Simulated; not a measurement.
# Simulated STM of Ta(100)-(3x1) missing row, part 2 of 3

What would an STM show on Ta(100)-(3x1) missing row at several biases?

Plane-wave DFT, PBE, built-in PAW (the session's first sound run).

So far, work function, upper face (eV): step 2 (relaxing the slab) 3.80.

## (3) Band densities for the images

This step: plane-wave DFT, PBE, built-in PAW; Tersoff-Hamann images.

In the Tersoff-Hamann model the current follows the density of the states between the Fermi level and the bias, at the tip's place. That density is a faint tail, so the mesh is dense, empty bands are added and converged tightly, and narrow windows give the spectrum.

Contents of input.yaml:

```yaml
crystal:
  lattice:
    - [9.93, 0.0, 0.0]
    - [0.0, 3.31, 0.0]
    - [0.0, 0.0, 23.62]
  atoms:
    - { symbol: Ta, position: [1.7e-09, 0.0, 0.3598645216] }
    - { symbol: Ta, position: [0.3333333317, 0.0, 0.3598645216] }
    - { symbol: Ta, position: [0.6666666667, 0.0, 0.3598645216] }
    - { symbol: Ta, position: [0.1666666667, 0.5, 0.4299322608] }
    - { symbol: Ta, position: [0.5000000017, 0.5, 0.4299322608] }
    - { symbol: Ta, position: [0.8333333317, 0.5, 0.4299322608] }
    - { symbol: Ta, position: [-0.00294659, 0.0, 0.4993408982] }
    - { symbol: Ta, position: [0.3362799233, 0.0, 0.4993408982] }
    - { symbol: Ta, position: [0.6666666667, 0.0, 0.5011236806] }
    - { symbol: Ta, position: [0.1666666667, 0.5, 0.5668248944] }
    - { symbol: Ta, position: [0.5010933649, 0.5, 0.5737338683] }
    - { symbol: Ta, position: [0.8322399684, 0.5, 0.5737338683] }
    - { symbol: Ta, position: [0.0093351094, 0.0, 0.6313992562] }
    - { symbol: Ta, position: [0.3239982239, 0.0, 0.6313992562] }
kpoints:
  mp_grid: { grid: [6, 18, 1] }
hamiltonian:
  xc: pbe
scf:
  occupations: { method: fermi_dirac, width: 0.05 }
  convergence: { dr2_threshold: 1.0e-09 }
  n_extra_bands: 28
efield:
  axis: 3
  dipole_correction: true
  ramp_position: 0.97
  ramp_width: 0.06
output:
  band_densities:
    - { e_range: [-0.1, 0] }
    - { e_range: [-0.5, 0] }
    - { e_range: [-1.0, 0] }
    - { e_range: [0, 0.1] }
    - { e_range: [0, 0.5] }
    - { e_range: [0, 1.0] }
    - { e_range: [-2.0, -1.8] }
    - { e_range: [-1.8, -1.6] }
    - { e_range: [-1.6, -1.4] }
    - { e_range: [-1.4, -1.2] }
    - { e_range: [-1.2, -1.0] }
    - { e_range: [-1.0, -0.8] }
    - { e_range: [-0.8, -0.6] }
    - { e_range: [-0.6, -0.4] }
    - { e_range: [-0.4, -0.2] }
    - { e_range: [-0.2, 0.0] }
    - { e_range: [0.0, 0.2] }
    - { e_range: [0.2, 0.4] }
    - { e_range: [0.4, 0.6] }
    - { e_range: [0.6, 0.8] }
    - { e_range: [0.8, 1.0] }
    - { e_range: [1.0, 1.2] }
    - { e_range: [1.2, 1.4] }
    - { e_range: [1.4, 1.6] }
    - { e_range: [1.6, 1.8] }
    - { e_range: [1.8, 2.0] }
  band_residual_tolerance: 0.0001
  dos: { projected: true, e_range: [-5, 4] }
  write_potential: true
  write_density: true
  volumetric_format: npy
```

Started as:

```console
$ dft run input.yaml --threads 4 --pin off --max-ram 6144MiB --backend cpu --events-out ev --progress --plain --runs-dir out
```

Numbers of over 12 decimals in the logs are rounded to 6 here.

The log of the run:

```text
[...]
Crystal: 14 atoms, lattice volume = 776.349 Å³
Basis set: ecut = 420 eV, 15221 PW (Γ)
Bands: 119, of which v1, the nominal top of the filled ones, is band 91 counted from 1 (90 counted from 0)
Symmetry: 4 space group operations
[...]
k-points: 40 of 108
[...]
SCF iter   1: F=—  HF=-139040.362042 eV  |F-HF|=—  |Δ(HF+E_count)|=         —  Δρ=6.93e-3  dr2=4.19e0  ethr=1.77e-3  p=-0.023 e·Å  D=-5.46e-3 V/Å  ΔV_dip=0.13 eV  dr2_dipole=7.61e-2  V_vac-E_F(+/−)=4.21/4.08 eV  ⟨swp⟩=10.8  Hψ=22949  notcnv=0  defer=221
[...]
SCF iter  11: F=-139040.156178 eV  HF=-139040.156178 eV  |F-HF|=1.75e-10  |Δ(HF+E_count)|=  4.37e-10  Δρ=1.24e-7  dr2=5.36e-10  ethr=1.00e-12  p=0.040 e·Å  D=9.39e-3 V/Å  ΔV_dip=-0.22 eV  dr2_dipole=1.26e-12  V_vac-E_F(+/−)=3.80/4.02 eV  ⟨swp⟩=22.0  Hψ=21903  notcnv=0
SCF 1 converged in 11 iterations: F = -139040.156178 eV  dr2 = 5.36e-10
[...]
NSCF: frozen V_eff on 11 k-points
efield: sawtooth ramp at fractional position 0.9700 (kept from the solve that this one continues, or follows in the run), width 0.0600; the density the first Hamiltonian is built on has a dipole p = 0.040 e·Å; the dipole correction subtracts the counter field D = 9.39e-3 V/Å, which shifts the + side's vacuum level by -0.22 eV against the − side's; the planar-averaged density in the ramp window peaks in size at 2.1e-6 e/Å³
[...]
SCF converged after 11 iterations
Free energy (F): -139040.156178 eV
[...]
Internal energy: -139040.041521 eV  (E = F + TS)
E sigma→0 (E₀):  -139040.098850 eV
Entropy (-TS):   -0.114657 eV (-8.190 meV/atom)
Fermi energy:    3.649156 eV
Dipole field:    D = 0.009392 V/Å  (p = 0.040294 e·Å, saw-weighted, corrected)
Work function:   Φ+ = 3.7975 eV   Φ− = 4.0193 eV
[...]
--- Band table (eV; the first three rows and the last of 40) ---
  k-point 0: bands = [... 87 lower, 3.5766, 3.7677, 3.8721, 3.8803, 4.0130, 4.0391, 4.1203, 4.1360, ... 24 higher]
  k-point 1: bands = [... 87 lower, 3.7155, 3.7261, 3.8394, 3.8535, 3.8841, 3.9743, 4.0896, 4.1293, ... 24 higher]
  k-point 2: bands = [... 87 lower, 3.5745, 3.6464, 3.6660, 3.8682, 3.8744, 3.9041, 3.9118, 4.0291, ... 24 higher]
  k-point 39: bands = [... 87 lower, 3.4228, 3.5089, 3.6285, 3.6415, 3.6865, 3.9277, 4.1036, 4.1431, ... 24 higher]
--- Band densities, each state counted as filled ---
  window                                       electrons  max residual (eV)  cut levels
  e_range: [-0.1, 0]                            1.407407             4.3e-6           0
  e_range: [-0.5, 0]                            9.277778             4.3e-6           0
  e_range: [-1, 0]                             18.833333             4.3e-6           0
  e_range: [0, 0.1]                             1.000000             1.7e-5           0
  e_range: [0, 0.5]                             8.833333             4.8e-5           0
  e_range: [0, 1]                              17.814815             4.8e-5           0
  e_range: [-2, -1.8]                           2.740741             2.6e-6           0
  e_range: [-1.8, -1.6]                         2.759259             2.6e-6           0
  e_range: [-1.6, -1.4]                         4.796296             2.6e-6           0
  e_range: [-1.4, -1.2]                         5.481481             2.7e-6           0
  e_range: [-1.2, -1]                           4.185185             2.6e-6           0
  e_range: [-1, -0.8]                           3.981481             2.6e-6           0
  e_range: [-0.8, -0.6]                         3.814815             2.5e-6           0
  e_range: [-0.6, -0.4]                         3.481481             2.7e-6           0
  e_range: [-0.4, -0.2]                         4.222222             2.6e-6           0
  e_range: [-0.2, 0]                            3.333333             4.3e-6           0
  e_range: [0, 0.2]                             2.314815             2.8e-5           0
  e_range: [0.2, 0.4]                           4.314815             4.8e-5           0
  e_range: [0.4, 0.6]                           3.888889             3.9e-5           0
  e_range: [0.6, 0.8]                           4.537037             3.3e-5           0
  e_range: [0.8, 1]                             2.759259             3.5e-5           0
  e_range: [1, 1.2]                             1.425926             3.0e-5           0
  e_range: [1.2, 1.4]                           2.574074             3.4e-5           0
  e_range: [1.4, 1.6]                           2.703704             3.4e-5           0
  e_range: [1.6, 1.8]                           2.870370             3.5e-5           0
  e_range: [1.8, 2]                             3.444444             3.3e-5           0
```

The job ended after 4.1 min (4 threads of Arm Neoverse V1, shared host; peak memory 4.6 GiB).

This step gave:

```yaml
energy_at_zero_smearing: -139040.0988 eV
work_function_upper_face: 3.798 eV
work_function_lower_face: 4.019 eV
dipole_along_the_normal: 0.04029 e·Å
decay_constant_at_minus_0p1_v: 0.9662 Å⁻¹
decay_constant_at_minus_0p5_v: 1.022 Å⁻¹
decay_constant_at_minus_1_v: 1.042 Å⁻¹
decay_constant_at_plus_0p1_v: 0.9386 Å⁻¹
decay_constant_at_plus_0p5_v: 0.9187 Å⁻¹
decay_constant_at_plus_1_v: 0.9062 Å⁻¹
step_between_the_vacuum_levels: -0.2218 eV
```

Tip height over the top atom over a1 and a2. Constant current at the density 1.890e-05 e/Å^3, sample bias +0.1 V.

Values in Å, 12 rows by 16 columns, each cell a mean:
```
4.22 4.30 4.34 4.34 4.30 4.22 4.06 3.86 3.53 3.18 2.75 2.75 3.18 3.53 3.86 4.06
4.22 4.30 4.34 4.34 4.30 4.22 4.06 3.86 3.53 3.18 2.75 2.75 3.18 3.53 3.86 4.06
4.22 4.30 4.34 4.34 4.30 4.22 4.06 3.87 3.53 3.18 2.76 2.76 3.18 3.53 3.87 4.06
4.22 4.30 4.34 4.34 4.30 4.22 4.06 3.87 3.54 3.19 2.77 2.77 3.19 3.54 3.87 4.06
4.22 4.30 4.34 4.34 4.30 4.22 4.06 3.87 3.54 3.19 2.77 2.77 3.19 3.54 3.87 4.06
4.22 4.30 4.34 4.34 4.30 4.22 4.06 3.87 3.54 3.20 2.78 2.78 3.20 3.54 3.87 4.06
4.22 4.30 4.34 4.34 4.30 4.22 4.06 3.87 3.54 3.20 2.78 2.77 3.20 3.54 3.87 4.06
4.22 4.30 4.34 4.34 4.30 4.22 4.06 3.87 3.54 3.19 2.77 2.77 3.19 3.54 3.87 4.06
4.22 4.30 4.34 4.34 4.30 4.22 4.06 3.87 3.53 3.19 2.76 2.76 3.19 3.53 3.87 4.06
4.22 4.30 4.34 4.34 4.30 4.22 4.06 3.86 3.53 3.18 2.75 2.75 3.18 3.53 3.86 4.06
4.22 4.30 4.34 4.34 4.30 4.22 4.06 3.86 3.53 3.18 2.75 2.75 3.18 3.53 3.86 4.06
4.22 4.30 4.34 4.34 4.30 4.22 4.05 3.86 3.52 3.17 2.74 2.74 3.17 3.52 3.86 4.05
```
Columns: a1 from 0 to 0.958; rows upwards: a2 from 0 to 0.958.

Tip height over the top atom over a1 and a2. Constant current at the density 1.467e-04 e/Å^3, sample bias +0.5 V.

Ten even steps from '0' (2.50 Å) to '9' (4.38 Å):
```
999999999876542000245678
999999999876542000245678
999999999876542000245678
999999999876542000245678
999999999876542000245678
999999999876542000245678
999999999876542000245678
999999999876542000245678
999999999876542101245678
999999999876542101245678
999999999876542101245678
999999999876542101245678
999999999876542101245678
999999999876542101245678
999999999876542101245678
999999999876542000245678
999999999876542000245678
999999999876542000245678
999999999876542000245678
999999999876542000245678
999999999876542000245678
999999999876542000245678
999999999876542000245678
999999999876542000245678
```
Columns: a1 from 0 to 0.958; rows upwards: a2 from 0 to 0.958.

Tip height over the top atom over a1 and a2. Constant current at the density 3.071e-04 e/Å^3, sample bias +1 V.

Values in Å, 12 rows by 16 columns, each cell a mean:
```
4.22 4.29 4.33 4.33 4.29 4.22 4.08 3.90 3.57 3.20 2.72 2.72 3.20 3.57 3.90 4.08
4.22 4.29 4.33 4.33 4.29 4.22 4.08 3.90 3.57 3.21 2.74 2.74 3.21 3.57 3.90 4.08
4.22 4.29 4.33 4.33 4.29 4.22 4.08 3.91 3.58 3.22 2.77 2.77 3.22 3.58 3.91 4.08
4.23 4.29 4.32 4.32 4.29 4.23 4.09 3.91 3.59 3.24 2.80 2.80 3.24 3.59 3.91 4.09
4.23 4.29 4.32 4.32 4.29 4.23 4.09 3.92 3.60 3.25 2.82 2.83 3.25 3.60 3.92 4.09
4.23 4.29 4.32 4.32 4.29 4.23 4.09 3.92 3.60 3.25 2.84 2.84 3.25 3.60 3.92 4.09
4.23 4.29 4.32 4.32 4.29 4.23 4.09 3.92 3.60 3.25 2.83 2.83 3.25 3.60 3.92 4.09
4.23 4.29 4.32 4.32 4.29 4.23 4.09 3.92 3.59 3.24 2.82 2.82 3.24 3.59 3.92 4.09
4.22 4.29 4.32 4.32 4.29 4.22 4.09 3.91 3.59 3.23 2.79 2.79 3.23 3.59 3.91 4.09
4.22 4.29 4.33 4.33 4.29 4.22 4.08 3.90 3.58 3.22 2.76 2.76 3.22 3.58 3.90 4.08
4.22 4.29 4.33 4.33 4.29 4.22 4.08 3.90 3.57 3.20 2.73 2.73 3.20 3.57 3.90 4.08
4.22 4.29 4.33 4.33 4.29 4.22 4.08 3.90 3.57 3.20 2.72 2.72 3.20 3.57 3.90 4.08
```
Columns: a1 from 0 to 0.958; rows upwards: a2 from 0 to 0.958.

Tip height over the top atom over a1 and a2. Constant current at the density 8.907e-05 e/Å^3, sample bias -1 V.

Values in Å, 12 rows by 16 columns, each cell a mean:
```
4.16 4.18 4.18 4.18 4.18 4.16 4.09 3.97 3.75 3.53 3.32 3.32 3.53 3.75 3.97 4.09
4.17 4.18 4.18 4.18 4.18 4.17 4.09 3.98 3.75 3.53 3.32 3.32 3.53 3.75 3.98 4.09
4.17 4.19 4.18 4.18 4.19 4.17 4.10 3.99 3.76 3.54 3.33 3.33 3.54 3.76 3.99 4.10
4.18 4.19 4.19 4.19 4.19 4.18 4.11 3.99 3.77 3.55 3.34 3.34 3.55 3.77 3.99 4.11
4.18 4.20 4.20 4.20 4.20 4.18 4.11 4.00 3.78 3.56 3.34 3.34 3.56 3.78 4.00 4.11
4.19 4.20 4.20 4.20 4.20 4.19 4.12 4.00 3.78 3.56 3.35 3.35 3.56 3.78 4.00 4.12
4.19 4.20 4.20 4.20 4.20 4.19 4.11 4.00 3.78 3.56 3.35 3.35 3.56 3.78 4.00 4.11
4.18 4.20 4.19 4.19 4.20 4.18 4.11 4.00 3.78 3.56 3.34 3.34 3.56 3.78 4.00 4.11
4.18 4.19 4.19 4.19 4.19 4.18 4.10 3.99 3.77 3.55 3.33 3.33 3.55 3.77 3.99 4.10
4.17 4.18 4.18 4.18 4.18 4.17 4.10 3.98 3.76 3.54 3.32 3.32 3.54 3.76 3.98 4.10
4.17 4.18 4.18 4.18 4.18 4.17 4.09 3.97 3.75 3.53 3.32 3.32 3.53 3.75 3.97 4.09
4.16 4.18 4.17 4.17 4.18 4.16 4.09 3.97 3.75 3.53 3.31 3.31 3.53 3.75 3.97 4.09
```
Columns: a1 from 0 to 0.958; rows upwards: a2 from 0 to 0.958.

Density over a1 and a2. Constant height 4 Å over the top atom, sample bias +0.1 V.

Ten even steps from '_' (0.26 × 1e-5 e/Å³) to '@' (3.68 × 1e-5 e/Å³):
```
##%%@@@@@@@@@@%%##++==--....__________....--==++
##%%@@@@@@@@@@%%##++==--....__________....--==++
##%%@@@@@@@@@@%%##++==--....__________....--==++
##%%@@@@@@@@@@%%##++==--....__________....--==++
##%%@@@@@@@@@@%%##++==--....__________....--==++
##%%@@@@@@@@@@%%##++==--....__________....--==++
##%%@@@@@@@@@@%%##++==--....__________....--==++
##%%@@@@@@@@@@%%##++==--....__________....--==++
##%%@@@@@@@@@@%%##++==--....__________....--==++
##%%@@@@@@@@@@%%##++==--::..__________..::--==++
##%%@@@@@@@@@@%%##++==--::..__________..::--==++
##%%@@@@@@@@@@%%##++==--::..__________..::--==++
##%%@@@@@@@@@@%%##++==--::..__________..::--==++
##%%@@@@@@@@@@%%##++==--::..__________..::--==++
##%%@@@@@@@@@@%%##++==--....__________....--==++
##%%@@@@@@@@@@%%##++==--....__________....--==++
##%%@@@@@@@@@@%%##++==--....__________....--==++
##%%@@@@@@@@@@%%##++==--....__________....--==++
##%%@@@@@@@@@@%%##++==--....__________....--==++
##%%@@@@@@@@@@%%##++==--....__________....--==++
##%%@@@@@@@@@@%%##++==--....__________....--==++
##%%@@@@@@@@@@%%##++==--....__________....--==++
##%%@@@@@@@@@@%%##++==--....__________....--==++
##%%@@@@@@@@@@%%##++==--....__________....--==++
```
Columns: a1 from 0 to 0.958; rows upwards: a2 from 0 to 0.958.

Table of local density of states 4 A over the top atom by energy, zero at the Fermi level; values in e/(Å³ eV):

```csv
energy (eV),mean over the cell,over Ta (atom 13)
-1.90,3.9e-6,4.3e-6
-1.70,4.9e-6,4.8e-6
-1.50,7.3e-6,6.7e-6
-1.30,1.2e-5,1.1e-5
-1.10,2.1e-5,2.5e-5
-0.90,3.2e-5,3.7e-5
-0.70,3.4e-5,4.7e-5
-0.50,7.0e-5,1.0e-4
-0.30,1.2e-4,1.7e-4
-0.10,1.9e-4,2.7e-4
-0.05,2.4e-4,3.5e-4
0.05,1.9e-4,2.8e-4
0.10,2.1e-4,3.1e-4
0.30,3.0e-4,4.4e-4
0.50,3.4e-4,5.0e-4
0.70,3.9e-4,5.6e-4
0.90,2.9e-4,4.2e-4
1.10,1.7e-4,2.6e-4
1.30,4.1e-4,6.5e-4
1.50,5.2e-4,8.5e-4
1.70,3.3e-4,5.9e-4
1.90,6.9e-4,0.00128
```

States from -0.5 to 0 eV. The planar mean of the window's density by height over the top atom:

```csv
height over the top atom (Å),planar mean of the window's density (e/Å³)
1.50,0.00768
1.75,0.00513
2.00,0.00334
2.25,0.00213
2.50,0.00134
2.75,8.3e-4
3.00,5.1e-4
3.25,3.1e-4
3.50,1.9e-4
3.75,1.2e-4
4.00,6.9e-5
4.25,4.1e-5
4.50,2.5e-5
4.75,1.5e-5
5.00,8.6e-6
5.25,5.1e-6
5.50,3.0e-6
5.75,1.7e-6
6.00,1.0e-6
6.25,5.9e-7
6.50,3.5e-7
6.75,2.0e-7
7.00,1.2e-7
```

Projected DOS per atom over height of the atomic layer and energy from the Fermi level. Layers: Ta3 Ta3 Ta3 Ta3 Ta2 from below.

Ten even steps from '_' (0.16 states/eV) to '@' (2.86 states/eV), each cell a mean:
```
..------::
--::::::--
++..::..==
==..::..++
--__....==
--..__..::
@@::::--==
##::::--==
--::::--**
++----==++
++--======
++==++++++
======++==
----..::..
..::::::::
::--::::--
::--::----
::::::::..
..::::::..
__......__
__________
__________
```
Columns: height of the atomic layer (Å) from 8.5 to 14.9 (not evenly spaced); rows upwards: energy from the Fermi level (eV) from -4.97 to 2.94.

Band density in the ca plane at fractional y = 0.000, with atoms of Ta within 0.2 Å of it.

Values in units of 1e-2 Å⁻³, 13 rows by 16 columns, each cell a mean:
```
0.0 0.0 0.1 0.5 1.1 0.9 0.2 0.4 0.6 0.3 0.8 1.3 0.6 0.1 0.0 0.0
0.0 0.0 0.1 0.2 0.2 0.3 0.2 0.4 0.4 0.2 0.6 0.5 0.2 0.1 0.0 0.0
0.0 0.0 0.1 0.2 0.2 0.3 0.2 0.4 0.4 0.4 0.3 0.2 0.1 0.0 0.0 0.0
0.0 0.0 0.1 0.5 0.8 0.7 0.2 0.6 0.7 0.5 0.2 0.1 0.0 0.0 0.0 0.0
0.0 0.0 0.1 0.6 0.9 1.0 0.2 0.7 0.7 0.5 0.2 0.1 0.0 0.0 0.0 0.0
0.0 0.0 0.1 0.3 0.3 0.4 0.2 0.4 0.5 0.5 0.2 0.1 0.1 0.0 0.0 0.0
0.0 0.0 0.1 0.2 0.2 0.3 0.2 0.4 0.4 0.3 0.4 0.3 0.2 0.0 0.0 0.0
0.0 0.0 0.1 0.4 0.8 0.6 0.2 0.4 0.5 0.2 0.8 0.9 0.4 0.1 0.0 0.0
0.0 0.0 0.1 0.6 1.1 1.2 0.2 0.5 0.6 0.4 1.2 1.3 0.7 0.1 0.0 0.0
0.0 0.0 0.1 0.4 0.8 0.8 0.3 0.6 0.5 0.4 1.0 1.1 0.3 0.1 0.0 0.0
0.0 0.0 0.1 0.2 0.3 0.4 0.2 0.4 0.2 0.2 0.3 0.6 0.2 0.1 0.0 0.0
0.0 0.0 0.1 0.3 0.5 0.5 0.2 0.4 0.3 0.3 0.6 1.0 0.3 0.1 0.0 0.0
0.0 0.0 0.1 0.6 1.0 1.1 0.2 0.6 0.7 0.5 1.5 1.1 0.6 0.1 0.0 0.0
```
Columns run along c (16.0 Å, from fractional 0.17 to 0.84 of the cell), rows up along a (9.9 Å). Atoms in or near the plane, at fractional coordinates: Ta at (0.36, 0.00), Ta at (0.36, 0.33), Ta at (0.36, 0.67), Ta at (0.50, 0.00), Ta at (0.50, 0.34), Ta at (0.50, 0.67), Ta at (0.63, 0.01), Ta at (0.63, 0.32).

Band density in the ca plane at fractional y = 0.000, with atoms of Ta within 0.2 Å of it.

Ten steps, logarithmic in the rise over the least value, from '0' (0.00 Å⁻³) to '9' (0.11 Å⁻³), each cell a mean:
```
00001134568988987655787765667899986532100000
00001123567788876667776765567998765432100000
00001123455566666667766665567886554321100000
00001123444455555566666666667776543221000000
00001123444455555566666677766655432210000000
00001124556667666666776777766544322110000000
00001234578888887666888877765543221100000000
00001234679988998755888867765433211000000000
00001234678988998655888877765433211000000000
00001234567787777666777877766543321100000000
00001123455556665566666677766554332110000000
00001123444455555566666667666665433211000000
00001123444555655567766666667776544321000000
00001123456677776667766665567887655432100000
00001124567888887666777775567998876532100000
00001134578987997655777765678889986532100000
00001124568988987656788866789989876432100000
00001123567887876666777766678899865432100000
00001123455666665556655666666688754321100000
00001123445555554455555565555677654321100000
00001123445556655556555565556677654321100000
00001123456677766566666666677789864322100000
00001124567888887656788866789999865432100000
00001134578987997655777766679989986532100000
```
Columns run along c (16.0 Å, from fractional 0.17 to 0.84 of the cell), rows up along a (9.9 Å). Atoms in or near the plane, at fractional coordinates: Ta at (0.36, 0.00), Ta at (0.36, 0.33), Ta at (0.36, 0.67), Ta at (0.50, 0.00), Ta at (0.50, 0.34), Ta at (0.50, 0.67), Ta at (0.63, 0.01), Ta at (0.63, 0.32).

[end of part 2 of 3]

[Logs are printed without paths, hosts, clocks, repeated set-up lines and the standing remarks that a program may print on its own settings, such as how far it seeks lower states.]

[Hosts, paths, dates, database ids (printed as entryN), source tags and the programs' standing remarks are cut or masked in the printed files.]
